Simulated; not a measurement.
# Thickness series of a HfB2/Be2C/NbC junction, part 2 of 6

Wanted: T(E), the conductance and its decay constant for HfB2/Be2C/NbC. The lower electrode is HfB2 AlB2(0001), the upper one NbC rock salt(111); the barrier is Be2C fluorite(111) (whole trilayers). In the first transport cell, after relaxation, the nearest pair of electrode and barrier is Hf–Be at 2.64 Å, at a slant, at the lower face and Nb–Be at 2.68 Å, at a slant, at the upper one. All share a net of side 3.106 Å, which strains the lower electrode by -1.4 %, the upper one by -2.4 % and the barrier by +1.4 %, against typed lattice constants near PBE's. The first steps treat the bulk electrodes alone.

PBE DFT, plane waves, PAW files (the session's first sound run).

So far: The structure; The strained electrode, 3 atoms, electrode HfB2 AlB2(0001); The strained electrode, 6 atoms, electrode NbC rock salt(111).

## (4) Relaxation

System of this step: HfB2/Be2C/NbC. The cell holds 19 atoms: 4 B, 2 Hf, 6 Be, 5 C and 2 Nb. Cell: a = 3.106 Å, b = 3.106 Å, c = 35.484 Å, α = 90.0°, β = 90.0°, γ = 120.0°. Vacuum lies along c.

Tunnelling depends exponentially on distance, so the interfaces are relaxed first. A short slab in vacuum serves: only the barrier and the layers next to it are taken over, and later cells can add or drop layers in the barrier's middle. The dipole correction removes the field that unlike faces would set up across the vacuum.

Contents of input.yaml:

```yaml
crystal:
  lattice:
    - [3.106, 0.0, 0.0]
    - [-1.553, 2.6898749042, 0.0]
    - [0.0, 0.0, 35.4842122431]
  atoms:
    - { symbol: B, position: [0.33333333, 0.66666667, 0.2254523771] }
    - { symbol: B, position: [0.66666667, 0.33333333, 0.2254523771] }
    - { symbol: Hf, position: [0.0, 0.0, 0.2751100167] }
    - { symbol: B, position: [0.33333333, 0.66666667, 0.3247676563] }
    - { symbol: B, position: [0.66666667, 0.33333333, 0.3247676563] }
    - { symbol: Hf, position: [0.0, 0.0, 0.3744252958] }
    - { symbol: Be, position: [0.33333333, 0.66666667, 0.4335518653] }
    - { symbol: C, position: [0.66666667, 0.33333333, 0.4509867209] }
    - { symbol: Be, position: [0.0, 0.0, 0.4684215764] }
    - { symbol: Be, position: [0.66666667, 0.33333333, 0.5032912876] }
    - { symbol: C, position: [0.0, 0.0, 0.5207261432] }
    - { symbol: Be, position: [0.33333333, 0.66666667, 0.5381609988] }
    - { symbol: Be, position: [0.0, 0.0, 0.57303071] }
    - { symbol: C, position: [0.33333333, 0.66666667, 0.5904655656] }
    - { symbol: Be, position: [0.66666667, 0.33333333, 0.6079004212] }
    - { symbol: Nb, position: [0.0, 0.0, 0.6628851739] }
    - { symbol: C, position: [0.33333333, 0.66666667, 0.7001059902] }
    - { symbol: Nb, position: [0.66666667, 0.33333333, 0.7373268066] }
    - { symbol: C, position: [0.0, 0.0, 0.7745476229] }
kpoints:
  mp_grid: { grid: [8, 8, 1] }
scf:
  occupations: { method: fermi_dirac, width: 0.1 }
  max_iter: 150
hamiltonian:
  xc: pbe
efield:
  axis: 3
  dipole_correction: true
relax:
  f_tol: 0.04
  max_steps: 60
output:
  forces: true
```

Launch:

```console
> dft run input.yaml --threads 4 --pin off --max-ram 10240MiB --backend cpu --events-out ev --progress --plain --runs-dir out
```

Numbers of over 12 decimals in the logs are rounded to 6 here.

What it wrote:

```text
[...]
Crystal: 19 atoms, lattice volume = 296.462 Å³
Basis set: ecut = 420 eV, 5759 PW (Γ), exchange–correlation on 48×48×480 points (8 copies of the dense FFT grid, shifted against one another)
Bands: 80, of which v1, the nominal top of the filled ones, is band 61 counted from 1 (60 counted from 0)
Symmetry: 6 space group operations
[...]
k-points: 10 of 64 (time reversal used)
[...]
SCF iter   1: F=—  HF=-42983.766434 eV  |F-HF|=—  |Δ(HF+E_count)|=         —  Δρ=1.46e-2  dr2=6.45e1  ethr=1.77e-3  p=-0.053 e·Å  D=-3.24e-2 V/Å  ΔV_dip=1.15 eV  dr2_dipole=6.28e1  V_vac-E_F(+/−)=6.97/5.83 eV  ⟨swp⟩=11.9  Hψ=4789  notcnv=0  defer=22
efield: sawtooth ramp at fractional position 0.9500 (placed from the atoms, in the widest stretch of the axis that holds none; the zero of the levels goes with the place), width 0.1000; the density the first Hamiltonian is built on has a dipole p = -0.053 e·Å; the dipole correction subtracts the counter field D = -3.24e-2 V/Å, which shifts the + side's vacuum level by +1.15 eV against the − side's; the planar-averaged density in the ramp window peaks in size at 1.0e-4 e/Å³
[...]
SCF iter   2: F=—  HF=-42983.417108 eV  |F-HF|=—  |Δ(HF+E_count)|=   3.49e-1  Δρ=6.60e-3  dr2=7.21e0  ethr=1.77e-3  p=-0.000 e·Å  D=-5.54e-5 V/Å  ΔV_dip=0.00 eV  dr2_dipole=7.92e0  V_vac-E_F(+/−)=6.38/6.38 eV  ⟨swp⟩=2.4  Hψ=1044  notcnv=0  defer=43
[...]
SCF iter   7: F=-42983.379417 eV  HF=-42983.379424 eV  |F-HF|=6.76e-6  |Δ(HF+E_count)|=   5.03e-6  Δρ=1.89e-5  dr2=6.88e-6  ethr=3.28e-8  p=-0.013 e·Å  D=-8.12e-3 V/Å  ΔV_dip=0.29 eV  dr2_dipole=5.08e-7  V_vac-E_F(+/−)=6.49/6.21 eV  ⟨swp⟩=3.8  Hψ=3203  notcnv=0
SCF 1 converged in 7 iterations: F = -42983.379417 eV  dr2 = 6.88e-6
[...]
relax step   1: F+E_penalty+E_count = -42983.37941703 eV  Δ(F+E_penalty+E_count) = +0.000e0 eV  max|allowed force component| = 2.805e0 eV/Å  Δτ_max = 0.0000 Å  (7 SCF iters, dr2 threshold 4.00e-5 eV, accepted)
[...]
SCF iter   1: F=—  HF=-42984.178436 eV  |F-HF|=—  |Δ(HF+E_count)|=         —  Δρ=1.40e-2  dr2=5.83e0  ethr=3.10e-3  p=-0.013 e·Å  D=-8.12e-3 V/Å  ΔV_dip=0.29 eV  dr2_dipole=5.17e0  V_vac-E_F(+/−)=6.52/6.23 eV  ⟨swp⟩=4.5  Hψ=1790  notcnv=0  defer=48
efield: sawtooth ramp at fractional position 0.9500 (handed on by an earlier solve), width 0.1000; the density the first Hamiltonian is built on has a dipole p = -0.013 e·Å; the dipole correction subtracts the counter field D = -8.12e-3 V/Å, which shifts the + side's vacuum level by +0.29 eV against the − side's; the planar-averaged density in the ramp window peaks in size at 3.6e-7 e/Å³
[...]
SCF iter   2: F=—  HF=-42984.007873 eV  |F-HF|=—  |Δ(HF+E_count)|=   1.71e-1  Δρ=7.16e-3  dr2=2.46e-1  ethr=3.10e-3  p=-0.020 e·Å  D=-1.25e-2 V/Å  ΔV_dip=0.44 eV  dr2_dipole=6.71e-2  V_vac-E_F(+/−)=6.48/6.04 eV  ⟨swp⟩=2.3  Hψ=1309  notcnv=0  defer=43
[...]
SCF iter   7: F=-42983.967686 eV  HF=-42983.967700 eV  |F-HF|=1.35e-5  |Δ(HF+E_count)|=   1.40e-5  Δρ=3.80e-5  dr2=1.94e-5  ethr=8.20e-8  p=-0.029 e·Å  D=-1.74e-2 V/Å  ΔV_dip=0.62 eV  dr2_dipole=6.06e-7  V_vac-E_F(+/−)=6.67/6.05 eV  ⟨swp⟩=4.4  Hψ=3339  notcnv=0
SCF 2 converged in 7 iterations: F = -42983.967686 eV  dr2 = 1.94e-5
relax step   2: F+E_penalty+E_count = -42983.96768636 eV  Δ(F+E_penalty+E_count) = -5.883e-1 eV  max|allowed force component| = 1.334e0 eV/Å  Δτ_max = 0.1945 Å  (7 SCF iters, dr2 threshold 1.00e-4 eV, accepted)
SCF iter   1: F=—  HF=-42984.429891 eV  |F-HF|=—  |Δ(HF+E_count)|=         —  Δρ=1.67e-2  dr2=5.29e0  ethr=3.10e-3  p=-0.029 e·Å  D=-1.74e-2 V/Å  ΔV_dip=0.62 eV  dr2_dipole=2.10e0  V_vac-E_F(+/−)=6.64/6.03 eV  ⟨swp⟩=5.8  Hψ=2572  notcnv=0  defer=42
[...]
SCF iter   7: F=-42984.103915 eV  HF=-42984.103929 eV  |F-HF|=1.40e-5  |Δ(HF+E_count)|=   8.54e-6  Δρ=5.88e-5  dr2=1.70e-5  ethr=8.20e-8  p=-0.035 e·Å  D=-2.16e-2 V/Å  ΔV_dip=0.76 eV  dr2_dipole=4.77e-6  V_vac-E_F(+/−)=6.76/5.99 eV  ⟨swp⟩=4.3  Hψ=3437  notcnv=0
SCF 3 converged in 7 iterations: F = -42984.103915 eV  dr2 = 1.70e-5
relax step   3: F+E_penalty+E_count = -42984.10391511 eV  Δ(F+E_penalty+E_count) = -1.362e-1 eV  max|allowed force component| = 3.170e-1 eV/Å  Δτ_max = 0.1944 Å  (7 SCF iters, dr2 threshold 1.00e-4 eV, accepted)
[...]
relax step   4: F+E_penalty+E_count = -42984.11526776 eV  Δ(F+E_penalty+E_count) = -1.135e-2 eV  max|allowed force component| = 1.543e-1 eV/Å  Δτ_max = 0.0291 Å  (7 SCF iters, dr2 threshold 6.28e-6 eV, accepted)
[...]
relax step   5: F+E_penalty+E_count = -42984.11854714 eV  Δ(F+E_penalty+E_count) = -3.279e-3 eV  max|allowed force component| = 6.122e-2 eV/Å  Δτ_max = 0.0230 Å  (8 SCF iters, accepted)
[...]
relax step   6: F+E_penalty+E_count = -42984.11984224 eV  Δ(F+E_penalty+E_count) = -1.295e-3 eV  max|allowed force component| = 4.842e-2 eV/Å  Δτ_max = 0.0184 Å  (8 SCF iters, accepted)
SCF iter   1: F=—  HF=-42984.121642 eV  |F-HF|=—  |Δ(HF+E_count)|=         —  Δρ=9.86e-4  dr2=5.58e-3  ethr=6.70e-5  p=-0.033 e·Å  D=-2.02e-2 V/Å  ΔV_dip=0.72 eV  dr2_dipole=1.95e-3  V_vac-E_F(+/−)=6.74/6.03 eV  ⟨swp⟩=3.0  Hψ=1668  notcnv=0  defer=41
[...]
SCF iter   8: F=-42984.120303 eV  HF=-42984.120303 eV  |F-HF|=3.11e-9  |Δ(HF+E_count)|=   2.12e-8  Δρ=1.06e-6  dr2=1.30e-8  ethr=8.20e-11  p=-0.033 e·Å  D=-2.02e-2 V/Å  ΔV_dip=0.72 eV  dr2_dipole=3.29e-10  V_vac-E_F(+/−)=6.75/6.03 eV  ⟨swp⟩=5.1  Hψ=2947  notcnv=0
SCF 7 converged in 8 iterations: F = -42984.120303 eV  dr2 = 1.30e-8
relax step   7: F+E_penalty+E_count = -42984.12030285 eV  Δ(F+E_penalty+E_count) = -4.606e-4 eV  max|allowed force component| = 1.163e-2 eV/Å  Δτ_max = 0.0115 Å  (8 SCF iters, accepted)
SCF converged after 8 iterations
Free energy (F): -42984.120303 eV
[...]
Internal energy: -42983.948850 eV  (E = F + TS)
E sigma→0 (E₀):  -42984.034576 eV
Entropy (-TS):   -0.171453 eV (-9.024 meV/atom)
Fermi energy:    6.149508 eV
Dipole field:    D = -0.020169 V/Å  (p = -0.033043 e·Å, saw-weighted, corrected)
Work function:   Φ+ = 6.7453 eV   Φ− = 6.0296 eV
Levels:          The Fermi level and band energies are counted from a zero that moves with the ramp; work functions are not
[...]
--- Forces (eV/Å), atoms counted from 1 ---
  atom   1  B     -0.00000000     0.00000000    -0.00038546
  atom   2  B      0.00000000    -0.00000000     0.00049187
  atom   3  Hf     0.00000000     0.00000000     0.00381098
  atom   4  B     -0.00000000     0.00000000     0.00092551
  atom   5  B      0.00000000    -0.00000000    -0.00007403
  atom   6  Hf     0.00000000    -0.00000000    -0.00164951
  atom   7  Be    -0.00000000     0.00000000    -0.00322588
  atom   8  C     -0.00000000     0.00000000    -0.00259426
  atom   9  Be     0.00000000    -0.00000000     0.00098381
  atom  10  Be    -0.00000000     0.00000000     0.00080858
  atom  11  C      0.00000000    -0.00000000     0.01163359
  atom  12  Be     0.00000000    -0.00000000    -0.00483542
  atom  13  Be    -0.00000000     0.00000000    -0.01001494
  atom  14  C      0.00000000    -0.00000000    -0.00279250
  atom  15  Be     0.00000000    -0.00000000    -0.00170896
  atom  16  Nb    -0.00000000     0.00000000     0.00802368
  atom  17  C      0.00000000    -0.00000000     0.00280400
  atom  18  Nb    -0.00000000     0.00000000    -0.00822163
  atom  19  C     -0.00000000     0.00000000     0.00612009
  max |Σ_I F_I| component: 9.95e-5 eV/Å
--- Relaxed structure (7 steps of the walk, 7 accepted, 0 SCFs on fresh bases) ---
  F+E_penalty+E_count = -42984.12030285 eV   max|allowed force component| = 1.163e-2 eV/Å
  atoms:
    - { symbol: B, position: [0.333333, 0.666667, 0.233015] }
    - { symbol: B, position: [0.666667, 0.333333, 0.233279] }
    - { symbol: Hf, position: [1.8814197029612683e-18, 0, 0.279560] }
    - { symbol: B, position: [0.333333, 0.666667, 0.329280] }
    - { symbol: B, position: [0.666667, 0.333333, 0.330473] }
    - { symbol: Hf, position: [1.9774534843224353e-18, 0, 0.379102] }
    - { symbol: Be, position: [0.333333, 0.666667, 0.433667] }
    - { symbol: C, position: [0.666667, 0.333333, 0.447335] }
    - { symbol: Be, position: [-1.2337719427834903e-18, 0, 0.465503] }
    - { symbol: Be, position: [0.666667, 0.333333, 0.501557] }
    - { symbol: C, position: [-9.443217979775261e-19, 0, 0.518493] }
    - { symbol: Be, position: [0.333333, 0.666667, 0.536160] }
    - { symbol: Be, position: [0, 0, 0.572948] }
    - { symbol: C, position: [0.333333, 0.666667, 0.589209] }
    - { symbol: Be, position: [0.666667, 0.333333, 0.605730] }
    - { symbol: Nb, position: [-4.2833673322917854e-19, 0, 0.661872] }
    - { symbol: C, position: [0.333333, 0.666667, 0.693639] }
    - { symbol: Nb, position: [0.666667, 0.333333, 0.735574] }
    - { symbol: C, position: [-4.045320378696452e-18, 0, 0.764979] }
```

Run time: 44 s. Hardware: 4 threads of Arm Neoverse V1, shared host; peak memory 0.91 GiB; 2.8 min of CPU time.

The steps of the relaxation:

| step | energy less that of the first step (eV) | largest force component (eV/Å) |
| --- | --- | --- |
| 1 | 0.0000 | 2.8045 |
| 2 | -0.5883 | 1.3336 |
| 3 | -0.7245 | 0.3170 |
| 4 | -0.7359 | 0.1543 |
| 5 | -0.7391 | 0.0612 |
| 6 | -0.7404 | 0.0484 |
| 7 | -0.7409 | 0.0116 |

The run keeps the 6 symmetry operations that it works with, so distortions that break them were not tested.

The atoms that moved most (Å):

| atom | dx | dy | dz | length |
| --- | --- | --- | --- | --- |
| C19 | 0.000 | 0.000 | -0.340 | 0.340 |
| B2 | 0.000 | 0.000 | 0.278 | 0.278 |
| B1 | 0.000 | 0.000 | 0.268 | 0.268 |
| C17 | 0.000 | 0.000 | -0.229 | 0.229 |
| B5 | 0.000 | 0.000 | 0.202 | 0.202 |
| Hf6 | 0.000 | 0.000 | 0.166 | 0.166 |
| B4 | 0.000 | 0.000 | 0.160 | 0.160 |
| Hf3 | 0.000 | 0.000 | 0.158 | 0.158 |

The relaxed structure:

```cif
data_structure
_symmetry_space_group_name_H-M 'P 1'
_symmetry_Int_Tables_number 1
_cell_length_a 3.1060
_cell_length_b 3.1060
_cell_length_c 35.4842
_cell_angle_alpha 90.000
_cell_angle_beta 90.000
_cell_angle_gamma 120.000
_cell_volume 296.46
loop_
_atom_site_label
_atom_site_type_symbol
_atom_site_fract_x
_atom_site_fract_y
_atom_site_fract_z
_atom_site_occupancy
B1 B 0.33333 0.66667 0.23301 1
B2 B 0.66667 0.33333 0.23328 1
Hf3 Hf 0.00000 0.00000 0.27956 1
B4 B 0.33333 0.66667 0.32928 1
B5 B 0.66667 0.33333 0.33047 1
Hf6 Hf 0.00000 0.00000 0.37910 1
Be7 Be 0.33333 0.66667 0.43367 1
C8 C 0.66667 0.33333 0.44733 1
Be9 Be 0.00000 0.00000 0.46550 1
Be10 Be 0.66667 0.33333 0.50156 1
C11 C 0.00000 0.00000 0.51849 1
Be12 Be 0.33333 0.66667 0.53616 1
Be13 Be 0.00000 0.00000 0.57295 1
C14 C 0.33333 0.66667 0.58921 1
Be15 Be 0.66667 0.33333 0.60573 1
Nb16 Nb 0.00000 0.00000 0.66187 1
C17 C 0.33333 0.66667 0.69364 1
Nb18 Nb 0.66667 0.33333 0.73557 1
C19 C 0.00000 0.00000 0.76498 1
```

This step gave:

```yaml
free_energy: -42984.1203 eV
fermi_energy: 6.150 eV
work_function_upper_face: 6.745 eV
work_function_lower_face: 6.030 eV
dipole_moment: -0.03304 e·Å
dipole_field: -0.02017 V/Å
```

The largest force component on a free atom ends at 0.012 eV/Å. The work functions of the outer faces are 6.03 and 6.75 eV.

[end of part 2 of 6]

[Logs are printed without paths, hosts, clocks, repeated set-up lines and the standing remarks that a program may print on its own settings, such as how far it seeks lower states.]

[Hosts, paths, dates, database ids (printed as entryN), source tags and the programs' standing remarks are cut or masked in the printed files.]
